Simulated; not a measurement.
# Br and Li on Al(100), bridge start, 2x2 cell: work function, bands and core levels, part 3 of 3

What would XPS and UPS show for Br and Li on Al(100), bridge start, 2x2 cell?

DFT, PBE, plane-wave PAW, default files, scalar-relativistic.

So far, work function, upper face (eV): step 2 (the clean face) 4.27; step 3 (relaxing the atoms) 3.76.

### Step 4. Layer-resolved bands, DOS and potential (continued)

Shapes are the site's partial DOS without matrix elements, which overweights lines from ligand s bands. Intensity against emission energy less the core level's binding energy, zero at the Fermi level; read off at these points; 7 of 10 lines; values in % of the unpolarised maximum:

```tsv
emission energy less the core level's binding energy (eV)	Br K-beta valence	Br K-beta valence, E along x	Br K-beta valence, E along y	Br K-beta valence, E along z	Br L3-N1	Al K-beta	Al K-beta, E along x
-17.0	1.37	1.31	1.41	1.39	33.6	0.813	0.702
-16.0	1.60	1.52	1.65	1.64	76.7	1.30	0.929
-15.0	1.90	1.79	1.95	1.96	92.6	1.70	1.19
-14.0	2.28	2.13	2.34	2.37	44.0	1.57	1.43
-13.0	2.80	2.58	2.87	2.94	20.2	2.00	1.98
-12.0	3.52	3.20	3.59	3.76	11.0	3.13	3.16
-11.0	4.55	4.05	4.63	4.98	6.88	6.63	6.71
-10.0	6.13	5.30	6.18	6.90	4.76	16.1	16.4
-9.0	8.66	7.22	8.65	10.1	3.64	27.6	28.7
-8.0	13.0	10.4	12.9	15.8	3.12	39.2	40.0
-7.0	21.0	16.0	20.9	26.3	3.03	47.4	49.8
-6.0	36.5	27.0	37.6	44.8	3.39	57.8	59.2
-5.0	64.5	50.6	73.0	69.8	3.53	64.9	68.1
-4.2	91.2	85.0	108	80.4	3.05	72.0	74.1
-4.0	95.9	95.0	113	80.2	2.78	75.6	78.9
-3.9	97.7	99.8	114	79.7	2.64	76.8	80.6
-3.6	99.9	112	111	76.7	2.24	77.7	82.0
-3.2	95.7	118	98.2	70.6	1.86	79.8	83.9
-3.0	90.9	116	89.5	67.0	1.75	82.5	87.1
-2.0	58.3	76.0	50.7	48.0	1.78	91.6	91.0
-1.0	34.9	42.2	29.2	33.1	1.88	97.5	90.8
0.0	20.9	24.1	17.6	20.9	1.37	53.1	46.6
1.0	12.6	14.4	11.0	12.3	0.748	7.44	7.01
```

Recipe: projected DOS times atomic cross section and asymmetry factor (unpolarised light, 54.7° from the beam), occupied states only, Fermi edge at 20 K, a Lorentzian width of 0.1 eV growing by 0.08 eV per eV of binding energy, and a resolution of 0.6 eV. Each atom is damped by exp[−depth/(λ cos θ)], θ = 60° from the normal, λ from the universal curve. Curves are cut 10 eV under the photon energy, above any shell that the free atom's threshold puts out of reach, or at the lower edge of the window: 11.2 eV at 21.2 eV, 17.3 eV at 100 eV, 17.3 eV at 1486.7 eV and 17.3 eV at 5950 eV. A star in tables and legends marks shells that hold the states left over by the projection (1.4 % of the filled ones), a stand-in for orbitals that the files don't project on. Matrix elements of the solid and inelastic losses aren't modelled, nor non-dipole terms, which matter above 3 keV.

How the area divides among the shells (%):

```tsv
shell	21.2 eV	100 eV	1486.7 eV	5950 eV
Br 4s	0.0	19.8	19.8	33.2
Br 4p	89.9	26.2	41.1	31.3
Al 3s	4.9	21.4	31.8	33.3
Al 3p	4.4	31.7	7.3	2.1
```

Regions along c: top from 14.6 to 22.5 Å, middle from 10.6 to 14.6 Å, bottom from 3.5 to 10.6 Å.

States with weight above 0.08 nearest the zero at Γ of the zone, within the window kept, -8.0 to 3.4 eV (levels that the program groups as degenerate share a row):

```tsv
E (eV)	weight, total	weight, top	weight, middle	weight, bottom
-3.19	0.16	0.14	0.01	0.02
-2.33	0.20	0.06	0.05	0.09
-2.23	0.18	0.06	0.05	0.08
-1.95	0.28	0.08	0.08	0.11
-1.86	0.26	0.09	0.07	0.10
0.10	0.09	0.04	0.02	0.03
0.83	0.76	0.28	0.19	0.28
1.83	0.10	0.04	0.02	0.04
2.19	0.79	0.53	0.08	0.17
3.36	0.76	0.21	0.08	0.28
```

States with weight above 0.08 nearest the zero at X of the zone, within the window kept, -8.0 to 3.4 eV (levels that the program groups as degenerate share a row):

```tsv
E (eV)	weight, total	weight, top	weight, middle	weight, bottom
-3.19	0.48	0.39	0.05	0.04
-2.23	0.79	0.22	0.23	0.34
-1.95	0.62	0.17	0.20	0.25
-1.86	0.42	0.11	0.14	0.17
-0.17	0.44	0.14	0.13	0.17
0.10	0.53	0.13	0.16	0.24
0.65	0.92	0.25	0.29	0.38
1.57	0.59	0.14	0.16	0.28
1.83	0.33	0.10	0.09	0.14
2.47	0.92	0.23	0.26	0.43
```

The largest force component on a free atom is 0.090 eV/Å, so the geometry isn't quite at rest for these settings. The work function differs by 0.04 eV from that of the relaxation's coarser mesh, a measure of the mesh error. At the Fermi level the DOS is 9.89 states/eV a cell, and on the broadened curves Al 3p holds 67 % of the total there.

### Step 5. Core holes

Core levels are what XPS measures. Each chosen atom gets a core hole in a self-consistent pass of its own.

File input.yaml:

```yaml
crystal:
  lattice:
    - [5.713422792, 0.0, 0.0]
    - [0.0, 5.713422792, 0.0]
    - [0.0, 0.0, 25.13]
  atoms:
    - { symbol: Br_h, position: [-0.0992372897, 0.0, 0.7379704699] }
    - { symbol: Li_h, position: [0.8375795361, 0.5, 0.7203009417] }
    - { symbol: Al, position: [-0.0169587945, 0.0, 0.6339295249] }
    - { symbol: Al_h, position: [0.4768793589, 0.0, 0.6218796815] }
    - { symbol: Al_h, position: [0.0088123473, 0.5, 0.6177804642] }
    - { symbol: Al, position: [0.5065852948, 0.5, 0.6225767564] }
    - { symbol: Al, position: [0.2503190718, 0.2490722543, 0.5393840186] }
    - { symbol: Al, position: [0.7496561747, 0.2481036453, 0.5409866961] }
    - { symbol: Al, position: [0.2503190718, 0.7509277457, 0.5393840186] }
    - { symbol: Al, position: [0.7496561747, 0.7518963547, 0.5409866961] }
    - { symbol: Al_h, position: [0.0, 0.0, 0.459212097] }
    - { symbol: Al, position: [0.5, 0.0, 0.459212097] }
    - { symbol: Al, position: [0.0, 0.5, 0.459212097] }
    - { symbol: Al, position: [0.5, 0.5, 0.459212097] }
    - { symbol: Al, position: [0.25, 0.25, 0.378830084] }
    - { symbol: Al, position: [0.75, 0.25, 0.378830084] }
    - { symbol: Al, position: [0.25, 0.75, 0.378830084] }
    - { symbol: Al, position: [0.75, 0.75, 0.378830084] }
    - { symbol: Al, position: [0.0, 0.0, 0.29844807] }
    - { symbol: Al, position: [0.5, 0.0, 0.29844807] }
    - { symbol: Al, position: [0.0, 0.5, 0.29844807] }
    - { symbol: Al, position: [0.5, 0.5, 0.29844807] }
kpoints:
  mp_grid: { grid: [8, 8, 1] }
scf:
  occupations: { method: fermi_dirac, width: 0.05 }
  n_extra_bands: 17
hamiltonian:
  xc: pbe
  pseudopotentials: { kind: paw }
output:
  forces: true
  write_potential: true
  volumetric_format: []
  core_levels:
    shells: { Br_h: "3d", Li_h: "1s", Al_h: "2p" }
    counted_from: fermi_level
    add_spin: false
efield:
  axis: 3
  dipole_correction: true
```

The run is started by

```sh
> dft run input.yaml --threads 4 --pin off --max-ram 12288MiB --backend cpu --events-out ev --progress --plain --runs-dir out
```

Elapsed: 0.07 s, on 4 threads of Arm Neoverse V1, shared host; peak memory 0.096 GiB.

The program refused the input before any cycle.

The program's message: “Error: pseudopotential record <dir> output.core_levels.shells: no 1s core hole can be made of this Li record: its frozen core holds no 1s shell, nor is that a full one between the 1s and the outermost …”

### Step 6. Summary of results

- work function: 3.72 eV (other face 4.31 eV)
- change from the clean face: -0.56 eV

In words: The Fermi level of Br and Li on Al(100), bridge start, 2x2 cell lies 3.72 eV (other face 4.31 eV) below the vacuum, a change of -0.56 eV from the clean face. Only the strongest levels a point were stored, too few to count surface states. After relaxation Li2 stands 2.42 Å above the top layer, bonded to 2 Al atoms at 2.76 to 3.10 Å. The bare lower face differs from the lower face of the clean 1×1 slab by 0.02 eV, a measure of the error from mesh and slab. A full set of core levels wasn't obtained: the run with holes failed. At 21.2 eV the valence spectrum has its highest listed peak within 10.8 eV at 3.6 eV (Br 4p). At 1486.7 eV the valence spectrum has its highest listed peak within 13 eV at 3.6 eV (Br 4p). The shell named is the one with most of the intensity, cross sections included, not always the one with most states there. In the main run, from 1486.7 eV towards hard X-rays the Br 4s share grows by 13 points, as its cross section falls more slowly with photon energy than those of the shells it gains on. The slab's own atoms span 8.4 Å, so bulk bands appear as a few quantum-well levels, and states of the two faces can mix.

[Logs are printed without paths, hosts, clocks, repeated set-up lines and the standing remarks that a program may print on its own settings, such as how far it seeks lower states.]

[Hosts, paths, dates, database ids (printed as entryN), source tags and the programs' standing remarks are cut or masked in the printed files.]

[Maps of the electrostatic potential energy from the program leave out the sawtooth potential of an applied field or a dipole correction, so their vacuum need not be flat; work functions include it.]
